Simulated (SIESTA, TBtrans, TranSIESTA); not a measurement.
# Transport through 1 layer of CaO(001) between Ta(100) leads, first of a series, part 3 of 5

How does the conductance change along a series of junctions, the first being 1 layer of CaO(001) between Ta(100) leads? The current runs along the third cell vector; the first and last atoms are layers of the leads.

SIESTA 5.4.2, TranSIESTA 5.4.2 and TBtrans 5.4.2; PBEsol, numerical atomic orbitals (DZP), PseudoDojo norm-conserving files converted to PSML; Green functions with half-infinite leads (the session's first sound run).

So far. Step 2 (One principal layer of the lead): SIESTA lists orbital radii in bohr. The longest on the lead's atoms, 6.74 bohr, is 3.56 Å, so two such orbitals overlap up to 7.13 Å; the nearest atoms of layers two apart are 8.63 Å apart. The projectors of the pseudopotentials let the Hamiltonian reach a little farther than the overlap. Step 3 (The junction at zero bias, 15 atoms, case layers 1): The open region is not held to a fixed charge; it ends 3.1e-4 electron under neutrality, which is small.

**4. Transmission at zero bias, 15 atoms, case layers 1**

This step: PBEsol, numerical atomic orbitals (DZP), PseudoDojo norm-conserving files converted to PSML; open system by non-equilibrium Green functions (TBtrans 5.4.2).

With the Hamiltonian fixed, the transmission follows on an energy grid along the real axis; no further self-consistency is needed.

Contents of TBT.fdf:

```
TS.Voltage 0 eV
%block TBT.k
  16 0 0 0.0
  0 16 0 0.0
  0 0 1 0.0
%endblock TBT.k
%block TBT.Contour.line
  from -1.02 eV to 1.02 eV
  delta 0.04 eV
  method mid-rule
%endblock TBT.Contour.line
TBT.T.Bulk true
TBT.DOS.Gf true
TBT.T.Eig 0
TBT.Elecs.Eta 0.0001 eV
%include DEV.fdf
```

On the command line:

```
$ OMP_NUM_THREADS=1 mpirun -n 4 tbtrans TBT.fdf > s0.tbt0.out
```

Log:

```text
[set-up: chosen lines alone; mixer, timer, moment and ruler lines and repeats of a warning are left out throughout]
                           *  WELCOME TO TBtrans  *
reinit: Reading from file TBT.fdf
reinit: System Label: DEV
tbt: Number of transport k-points = 130
tbt: Electronic temperature (reference)             =  300.0000 K
tbt: No applied bias
tbt:           >> Electrodes <<
tbt: >> Left
tbt:   Chemical shift                               =    0.000000 eV
tbt:   Electronic temperature                       =  300.000000 K
tbt:   Electrode self-energy imaginary Eta          =  0.1000E-03 eV
tbt: >> Right
tbt:   Chemical shift                               =    0.000000 eV
tbt:   Electronic temperature                       =  300.000000 K
tbt:   Electrode self-energy imaginary Eta          =  0.1000E-03 eV
ts:              >> TBtrans contour <<
 Left principal cell is perfect!
 Right principal cell is perfect!
Region (7): [A]-device
  [ 5 -- 11 ]
  [ 1 -- 4 ]
  [ 5 -- 9 ]
  [ 12 -- 15 ]
  [ 8 -- 11 ]
Region (2): [TRI] device region
tbt: [memory] sum of electrode and sparse: 9.888 MB
tbt: Estimated file size of DEV.TBT.nc: 6.888 MB
[...]
Currents (ensure entire Fermi function window):
Left -> Right, V [V] / I [A]:  0.00000     V /  0.00000     A
Left -> Right, V [V] / P [W]:  0.00000     V /  0.00000     W
```

Wall time 98 s (4 MPI ranks of Arm Neoverse V1, shared host); peak memory 0.2 GiB.

This step gave:

* transmission at the Fermi level: 0.5459
* open channels of the lead: 2.619
* conductance: 0.5436 G₀
* conductance per area: 3.82e14 S/m²

One spin. The transmission by energy, zero at the Fermi level:

energy (eV), transmission and a bar from the least value:
```
   -1.000      0.246 
   -0.920      0.274 ###
   -0.800      0.303 #####
   -0.720      0.280 ###
   -0.600      0.316 ######
   -0.520      0.366 ###########
   -0.440      0.400 ##############
   -0.320      0.517 ########################
   -0.240      0.530 ##########################
   -0.160      0.578 ##############################
   -0.040      0.527 #########################
    0.000      0.546 ###########################
    0.040      0.559 ############################
    0.160      0.526 #########################
    0.240      0.485 ######################
    0.320      0.508 ########################
    0.440      0.412 ###############
    0.520      0.355 ##########
    0.600      0.302 #####
    0.720      0.310 ######
    0.800      0.312 ######
    0.840      0.316 ######
    0.920      0.302 #####
    1.000      0.299 #####
```

At the mean Fermi level; k in fractions of b1, b2. Transmission by k, the first 40 of 130 rows:

```csv
k1,k2,weight,t
-0.4375,0,0.007812,0.2972
-0.375,0,0.007812,0.5149
-0.3125,0,0.007812,1.011
-0.25,0,0.007812,1.149
-0.1875,0,0.007812,0.3393
-0.125,0,0.007812,0.8537
-0.0625,0,0.007812,0.002151
0,0,0.003906,0.001902
0.5,0,0.003906,0.4853
-0.4375,0.0625,0.007812,0.4854
-0.375,0.0625,0.007812,0.6916
-0.3125,0.0625,0.007812,0.8964
-0.25,0.0625,0.007812,0.9965
-0.1875,0.0625,0.007812,0.7654
-0.125,0.0625,0.007812,0.5858
-0.0625,0.0625,0.007812,0.001665
0,0.0625,0.007812,0.002151
0.0625,0.0625,0.007812,0.001665
0.125,0.0625,0.007812,0.5858
0.1875,0.0625,0.007812,0.7654
0.25,0.0625,0.007812,0.9965
0.3125,0.0625,0.007812,0.8964
0.375,0.0625,0.007812,0.6916
0.4375,0.0625,0.007812,0.4854
0.5,0.0625,0.007812,0.6407
-0.4375,0.125,0.007812,0.581
-0.375,0.125,0.007812,0.6413
-0.3125,0.125,0.007812,1.005
-0.25,0.125,0.007812,0.9423
-0.1875,0.125,0.007812,0.7823
-0.125,0.125,0.007812,0.4571
-0.0625,0.125,0.007812,0.5858
0,0.125,0.007812,0.8537
0.0625,0.125,0.007812,0.5858
0.125,0.125,0.007812,0.4571
0.1875,0.125,0.007812,0.7823
0.25,0.125,0.007812,0.9423
0.3125,0.125,0.007812,1.005
0.375,0.125,0.007812,0.6413
0.4375,0.125,0.007812,0.581
```

Mulliken DOS an atom, one spin over height of the atomic layer and energy from the Fermi level.

Ten even steps from '0' (0.0 states/eV) to '9' (5.3 states/eV), each cell a mean:
```
000000
000000
030300
020200
020200
000000
010100
010100
010100
010100
010100
010100
290921
110111
110111
110111
010111
010111
010111
000011
000111
010111
```
Columns: height of the atomic layer (Å) from 7.47 to 16.9 (not evenly spaced); rows upwards: energy from the Fermi level (eV) from -1 to 1.

One spin. Open channels of the lead against energy, zero at the Fermi level:

energy (eV), open channels of the lead and a bar from the least value:
```
   -1.000       2.18 #################
   -0.960       2.23 #################
   -0.880       2.10 ################
   -0.840       2.18 #################
   -0.800       2.18 #################
   -0.720       2.15 ################
   -0.680       2.37 ###################
   -0.640       2.24 ##################
   -0.560       2.32 ###################
   -0.520       2.45 ####################
   -0.440       2.63 #######################
   -0.400       2.73 ########################
   -0.360       2.85 ##########################
   -0.280       3.20 ##############################
   -0.240       3.01 ############################
   -0.200       2.90 ##########################
   -0.120       2.76 ########################
   -0.080       2.70 #######################
   -0.040       2.57 ######################
    0.000       2.62 ######################
    0.040       2.59 ######################
    0.080       2.46 ####################
    0.120       2.32 ###################
    0.200       2.01 ###############
    0.240       2.00 ##############
    0.280       1.96 ##############
    0.360       1.95 ##############
    0.400       1.93 ##############
    0.440       1.78 ###########
    0.520       1.62 #########
    0.560       1.50 ########
    0.640       1.31 #####
    0.680       1.20 ####
    0.720       1.07 ##
    0.800       0.96 #
    0.840       0.96 #
    0.880       0.99 #
    0.960       0.93 
    1.000       0.90
```

One spin; device region. Table of density of states, device by energy, zero at the Fermi level; read off at these points:

energy (eV), density of states, device (states/eV) and a bar:
```
   -1.000        3.3 ##
   -0.960        3.3 ##
   -0.880        2.9 ##
   -0.840        3.1 ##
   -0.800        3.0 ##
   -0.720        2.9 ##
   -0.680        3.1 ##
   -0.640        3.1 ##
   -0.560        2.8 ##
   -0.520        3.0 ##
   -0.440        3.2 ##
   -0.400        3.8 ###
   -0.360        3.6 ###
   -0.280        4.5 ####
   -0.240        3.8 ###
   -0.200        3.8 ###
   -0.120       28.5 ##############################
   -0.080        3.3 ##
   -0.040        3.2 ##
    0.000        3.2 ##
    0.040        3.0 ##
    0.080        2.9 ##
    0.120        2.8 ##
    0.200        2.5 #
    0.240        2.6 #
    0.280        2.7 ##
    0.360        2.3 #
    0.400        2.2 #
    0.440        2.2 #
    0.520        1.9 #
    0.560        1.8 #
    0.640        7.8 #######
    0.680        3.3 ##
    0.720        2.5 #
    0.760       11.0 ###########
    0.800        1.7 #
    0.840        2.8 ##
    0.880        1.4 
    0.960        1.2 
    1.000        1.4
```

The conductance is 0.544 G0. By hand: With G0 = 2e²/h = 77.48 µS, G = 0.544 × 77.48 µS = 42.1 µS, a resistance of 23.7 kΩ a cell. Per area that is a resistance of 0.00262 Ω µm², or 2.07 fΩ m² once the contact resistance of the lead's 2.592 channels (thermal mean) is taken off.

**5. The junction at zero bias, 16 atoms, case layers 2**

This step: PBEsol, numerical atomic orbitals (DZP), PseudoDojo norm-conserving files converted to PSML; open system by non-equilibrium Green functions (TranSIESTA 5.4.2).

System of this step: 2 layers of CaO(001) between Ta(100) leads. The cell holds 16 atoms: 12 Ta, 2 O and 2 Ca. Its edges and angles: a = 3.320 Å, b = 3.320 Å, c = 25.100 Å, α = 90.0°, β = 90.0°, γ = 90.0°. Regions: left electrode layer, 4 atoms (4 Ta); scattering region, 8 atoms (4 Ta, 2 O and 2 Ca); right electrode layer, 4 atoms (4 Ta). The structure's axis is c.

Changed here: layers 2.

Contents of DEV.fdf:

```
SystemLabel DEV
NumberOfAtoms 16
NumberOfSpecies 3
%block ChemicalSpeciesLabel
  1 73 Ta
  2 8 O
  3 20 Ca
%endblock ChemicalSpeciesLabel
LatticeConstant 1.0 Ang
%block LatticeVectors
  3.320000 0.000000 0.000000
  0.000000 3.320000 0.000000
  0.000000 0.000000 25.100000
%endblock LatticeVectors
AtomicCoordinatesFormat Ang
%block AtomicCoordinatesAndAtomicSpecies
  0.000000 0.000000 0.830000 1
  1.660000 1.660000 2.490000 1
  0.000000 0.000000 4.150000 1
  1.660000 1.660000 5.810000 1
  0.000000 0.000000 7.470000 1
  1.660000 1.660000 9.130000 1
  1.660000 1.660000 11.330000 2
  0.000000 0.000000 11.330000 3
  0.000000 0.000000 13.770000 2
  1.660000 1.660000 13.770000 3
  0.000000 0.000000 15.970000 1
  1.660000 1.660000 17.630000 1
  0.000000 0.000000 19.290000 1
  1.660000 1.660000 20.950000 1
  0.000000 0.000000 22.610000 1
  1.660000 1.660000 24.270000 1
%endblock AtomicCoordinatesAndAtomicSpecies
XC.Functional GGA
XC.Authors PBEsol
PAO.BasisSize DZP
PAO.EnergyShift 0.01 Ry
PAO.SplitNorm 0.15
Mesh.Cutoff 300 Ry
ElectronicTemperature 300 K
Spin non-polarized
MaxSCFIterations 200
SCF.MustConverge true
SCF.DM.Tolerance 0.002
SCF.H.Tolerance 0.03 eV
TS.SCF.DM.Tolerance 0.0001
TS.SCF.H.Tolerance 2.205e-04 Ry
SCF.Mixer.Method Pulay
SCF.Mixer.Weight 0.05
SCF.Mixer.History 10
WriteMullikenPop 1
%block kgrid.MonkhorstPack
  8 0 0 0.0
  0 8 0 0.0
  0 0 2 0.0
%endblock kgrid.MonkhorstPack
%block TS.Elecs
  Left
  Right
%endblock TS.Elecs
%block TS.Elec.Left
  HS ELEC.TSHS
  DM-init bulk
  chemical-potential Left
  semi-inf-direction -A3
  electrode-position 1
  bulk true
  Eta 0.0001 eV
  Out-of-core true
  tbt.Out-of-core false
%endblock TS.Elec.Left
%block TS.Elec.Right
  HS ELEC.TSHS
  DM-init bulk
  chemical-potential Right
  semi-inf-direction +A3
  electrode-position end -1
  bulk true
  Eta 0.0001 eV
  Out-of-core true
  tbt.Out-of-core false
%endblock TS.Elec.Right
%block TS.ChemPots
  Left
  Right
%endblock TS.ChemPots
%block TS.ChemPot.Left
  mu V/2
  contour.eq
    begin
      C-Left
      T-Left
    end
%endblock TS.ChemPot.Left
%block TS.Contour.C-Left
  part circle
  from -90.0 eV + V/2 to -10 kT + V/2
  points 40
  method g-legendre
%endblock TS.Contour.C-Left
%block TS.Contour.T-Left
  part tail
  from prev to inf
  points 10
  method g-fermi
%endblock TS.Contour.T-Left
%block TS.ChemPot.Right
  mu -V/2
  contour.eq
    begin
      C-Right
      T-Right
    end
%endblock TS.ChemPot.Right
%block TS.Contour.C-Right
  part circle
  from -90.0 eV - V/2 to -10 kT - V/2
  points 40
  method g-legendre
%endblock TS.Contour.C-Right
%block TS.Contour.T-Right
  part tail
  from prev to inf
  points 10
  method g-fermi
%endblock TS.Contour.T-Right
TS.Elecs.Neglect.Principal true
TS.Contours.Eq.Pole 2.5 eV
%block TS.Contours.nEq
  neq
%endblock TS.Contours.nEq
%block TS.Contour.nEq.neq
  part line
  from -|V|/2 - 5 kT to |V|/2 + 5 kT
  delta 0.02 eV
  method mid-rule
%endblock TS.Contour.nEq.neq
Diag.ParallelOverK true
SaveElectrostaticPotential true
DM.UseSaveDM true
SolutionMethod transiesta
TS.Voltage 0 eV
TS.SCF.dQ.Converge false
TS.Contours.nEq.Eta 0.005 eV
```

On the command line:

```
$ OMP_NUM_THREADS=1 mpirun -n 4 siesta DEV.fdf > s1.scf0.out
```

Log:

```text
[...]
initatomlists: Number of atoms, orbitals, and projectors:     16   272   446
siesta: k-grid: Number of k-points = 77
ts: Voltage                                         =    0.0000 Volts
Attempting to read DM, EDM from TSDE file... Failed...
Attempting to read DM from file... Failed...
InitMesh: MESH = 36 x 36 x 270 = 349920
[...]
iscf     Eharris(eV)        E_KS(eV)     FreeEng(eV)     dDmax    Ef(eV) dHmax(eV)
[...]
ts-scf:   31   -28920.882929   -28920.881790   -28920.881790  0.000059 -3.755895  0.003516
[...]
ts-scf:   33   -28920.886202   -28920.883156   -28920.883156  0.000153 -3.755895  0.001469
ts-q:    82.016    50.008     1.989    50.008     1.989  0.249E-02
ts-scf:   34   -28920.877097   -28920.880132   -28920.880132  0.000066 -3.755895  0.000354
[...]
SCF Convergence by DM+H criterion
max |DM_out - DM_in|         :     0.0000661423
max |H_out - H_in|      (eV) :     0.0003544384
     Q(TS) - Q(dev)          :     0.0024865159
SCF cycle converged after 34 iterations
Total charge                  [Q]  :    188.00249
Excess charge                [dQ]  :  2.48652E-03
siesta:         Total =  -24242.104307
siesta:         Fermi =      -3.755895
Job completed
```

It took 4 min on 4 MPI ranks; peak memory 1.1 GiB.

The open region is not held to a fixed charge; it ends 0.0025 electron over neutrality, which is small. The largest force on an atom between the electrode layers and over 3 Å from them is 2.5 eV/Å, so this geometry lies well off its minimum at this level.

**6. Transmission at zero bias, 16 atoms, case layers 2**

This step: PBEsol, numerical atomic orbitals (DZP), PseudoDojo norm-conserving files converted to PSML; open system by non-equilibrium Green functions (TBtrans 5.4.2).

TBT.fdf is that of step 4.

On the command line:

```
$ OMP_NUM_THREADS=1 mpirun -n 4 tbtrans TBT.fdf > s1.tbt0.out
```

Log:

```text
[set-up: chosen lines alone; mixer, timer, moment and ruler lines and repeats of a warning are left out throughout]
                           *  WELCOME TO TBtrans  *
reinit: Reading from file TBT.fdf
reinit: System Label: DEV
tbt: Number of transport k-points = 130
tbt: Electronic temperature (reference)             =  300.0000 K
tbt: No applied bias
tbt:           >> Electrodes <<
tbt: >> Left
tbt:   Chemical shift                               =    0.000000 eV
tbt:   Electronic temperature                       =  300.000000 K
[...]
tbt:   Chemical shift                               =    0.000000 eV
tbt:   Electronic temperature                       =  300.000000 K
tbt:   Electrode self-energy imaginary Eta          =  0.1000E-03 eV
ts:              >> TBtrans contour <<
 Left principal cell is perfect!
 Right principal cell is perfect!
Region (8): [A]-device
  [ 5 -- 12 ]
  [ 1 -- 4 ]
  [ 13 -- 16 ]
  [ 8 -- 12 ]
Region (3): [TRI] device region
tbt: [memory] sum of electrode and sparse: 9.549 MB
tbt: Estimated file size of DEV.TBT.nc: 6.964 MB
[...]
Currents (ensure entire Fermi function window):
Left -> Right, V [V] / I [A]:  0.00000     V /  0.00000     A
Left -> Right, V [V] / P [W]:  0.00000     V /  0.00000     W
```

It took 100 s on 4 MPI ranks; peak memory 0.2 GiB.

One spin. The transmission by energy, zero at the Fermi level:

```csv
energy (eV),transmission
-1.000,0.0173
-0.920,0.0135
-0.800,0.0134
-0.720,0.0144
-0.600,0.0175
-0.520,0.0233
-0.440,0.0257
-0.320,0.0240
-0.240,0.0216
-0.160,0.0225
-0.040,0.0314
0.000,0.0506
0.040,0.108
0.080,0.111
0.160,0.0813
0.240,0.144
0.280,0.169
0.320,0.109
0.440,0.0685
0.520,0.0654
0.600,0.0682
0.720,0.0284
0.800,0.0179
0.920,0.0559
1.000,0.0575
```

The conductance is 0.0608 G0, 0.11 times that of the case layers 1. That is a thermal mean; T at the Fermi level itself gives 0.0506 G0. Per area that is a resistance of 0.0234 Ω µm².

**7. Self-consistent junction, 0 V, 19 atoms, case layers 3**

This step: PBEsol, numerical atomic orbitals (DZP), PseudoDojo norm-conserving files converted to PSML; open system by non-equilibrium Green functions (TranSIESTA 5.4.2).

System of this step: 3 layers of CaO(001) between Ta(100) leads. The cell holds 19 atoms: 13 Ta, 3 O and 3 Ca. Cell: a = 3.320 Å, b = 3.320 Å, c = 29.200 Å, α = 90.0°, β = 90.0°, γ = 90.0°. Regions: left electrode layer, 4 atoms (4 Ta); scattering region, 11 atoms (5 Ta, 3 O and 3 Ca); right electrode layer, 4 atoms (4 Ta). The structure's axis is c.

Changed here: layers 3.

Changes to DEV.fdf since step 5:

```diff
@@ -1,3 +1,3 @@
 SystemLabel DEV
-NumberOfAtoms 16
+NumberOfAtoms 19
 NumberOfSpecies 3
@@ -12,3 +12,3 @@
   0.000000 3.320000 0.000000
-  0.000000 0.000000 25.100000
+  0.000000 0.000000 29.200000
 %endblock LatticeVectors
@@ -26,8 +26,11 @@
   1.660000 1.660000 13.770000 3
-  0.000000 0.000000 15.970000 1
-  1.660000 1.660000 17.630000 1
-  0.000000 0.000000 19.290000 1
-  1.660000 1.660000 20.950000 1
-  0.000000 0.000000 22.610000 1
-  1.660000 1.660000 24.270000 1
+  1.660000 1.660000 16.210000 2
+  0.000000 0.000000 16.210000 3
+  1.660000 1.660000 18.410000 1
+  0.000000 0.000000 20.070000 1
+  1.660000 1.660000 21.730000 1
+  0.000000 0.000000 23.390000 1
+  1.660000 1.660000 25.050000 1
+  0.000000 0.000000 26.710000 1
+  1.660000 1.660000 28.370000 1
 %endblock AtomicCoordinatesAndAtomicSpecies
```

On the command line:

```
$ OMP_NUM_THREADS=1 mpirun -n 4 siesta DEV.fdf > s2.scf0.out
```

Log:

```text
[...]
initatomlists: Number of atoms, orbitals, and projectors:     19   313   509
siesta: k-grid: Number of k-points = 77
ts: Voltage                                         =    0.0000 Volts
Attempting to read DM, EDM from TSDE file... Failed...
Attempting to read DM from file... Failed...
InitMesh: MESH = 36 x 36 x 320 = 414720
[...]
iscf     Eharris(eV)        E_KS(eV)     FreeEng(eV)     dDmax    Ef(eV) dHmax(eV)
[...]
ts-scf:   40   -32192.292391   -32192.298213   -32192.298213  0.000431 -3.775235  0.009124
[...]
ts-scf:   42   -32192.306197   -32192.306307   -32192.306307  0.000249 -3.775235  0.003912
ts-q:   111.026    50.008     1.989    50.008     1.978  0.368E-03
ts-scf:   43   -32192.303362   -32192.304839   -32192.304839  0.000092 -3.775235  0.002234
[...]
SCF Convergence by DM+H criterion
max |DM_out - DM_in|         :     0.0000920182
max |H_out - H_in|      (eV) :     0.0022343197
     Q(TS) - Q(dev)          :     0.0003682738
SCF cycle converged after 43 iterations
Total charge                  [Q]  :    217.00037
Excess charge                [dQ]  :  3.68274E-04
siesta:         Total =  -27513.529014
siesta:         Fermi =      -3.775235
Job completed
```

Wall time 6.5 min (4 MPI ranks); peak memory 1.1 GiB.

The open region is not held to a fixed charge; it ends 3.7e-4 electron over neutrality, which is small. The largest force on an atom between the electrode layers and over 3 Å from them is 2.6 eV/Å, so this geometry lies well off its minimum at this level.

**8. Transmission at zero bias, 19 atoms, case layers 3**

This step: PBEsol, numerical atomic orbitals (DZP), PseudoDojo norm-conserving files converted to PSML; open system by non-equilibrium Green functions (TBtrans 5.4.2).

TBT.fdf is that of step 6.

On the command line:

```
$ OMP_NUM_THREADS=1 mpirun -n 4 tbtrans TBT.fdf > s2.tbt0.out
```

Log:

```text
[set-up: chosen lines alone; mixer, timer, moment and ruler lines and repeats of a warning are left out throughout]
                           *  WELCOME TO TBtrans  *
reinit: Reading from file TBT.fdf
reinit: System Label: DEV
tbt: Number of transport k-points = 130
tbt: Electronic temperature (reference)             =  300.0000 K
tbt: No applied bias
tbt:           >> Electrodes <<
tbt: >> Left
tbt:   Chemical shift                               =    0.000000 eV
tbt:   Electronic temperature                       =  300.000000 K
[...]
tbt:   Chemical shift                               =    0.000000 eV
tbt:   Electronic temperature                       =  300.000000 K
tbt:   Electrode self-energy imaginary Eta          =  0.1000E-03 eV
ts:              >> TBtrans contour <<
 Left principal cell is perfect!
 Right principal cell is perfect!
Region (11): [A]-device
  [ 5 -- 15 ]
  [ 1 -- 4 ]
  [ 16 -- 19 ]
  [ 12 -- 15 ]
Region (3): [TRI] device region
tbt: [memory] sum of electrode and sparse: 10.448 MB
tbt: Estimated file size of DEV.TBT.nc: 8.001 MB
[...]
Currents (ensure entire Fermi function window):
Left -> Right, V [V] / I [A]:  0.00000     V /  0.00000     A
Left -> Right, V [V] / P [W]:  0.00000     V /  0.00000     W
```

Wall time 1.7 min (4 MPI ranks); peak memory 0.2 GiB.

One spin. Table of transmission by energy, zero at the Fermi level:

```csv
energy (eV),transmission
-1.000,0.00323
-0.920,4.6e-4
-0.800,4.8e-4
-0.720,5.2e-4
-0.600,6.2e-4
-0.520,6.9e-4
-0.440,0.00607
-0.320,0.00108
-0.240,0.00116
-0.160,0.00116
-0.040,0.00902
0.000,0.00199
0.040,0.0189
0.160,0.00337
0.200,0.0107
0.240,0.00450
0.320,0.00891
0.440,0.0180
0.520,0.0452
0.600,0.0299
0.720,0.00286
0.800,0.0153
0.920,0.0372
1.000,0.0483
```

The conductance is 0.00688 G0, 0.013 times that of the case layers 1. That is a thermal mean; T at the Fermi level itself gives 0.00199 G0, and T(E) is not smooth near it. Per area that is a resistance of 0.207 Ω µm².

(Continued in part 4 of 5.)

[Logs are printed without paths, hosts, clocks, repeated set-up lines and the standing remarks that a program may print on its own settings, such as how far it seeks lower states.]

[Hosts, paths, dates, database ids (printed as entryN), source tags and the programs' standing remarks are cut or masked in the printed files.]

[The hand estimate by Mott's formula is printed only where it lies within 25 % of the full integral.]
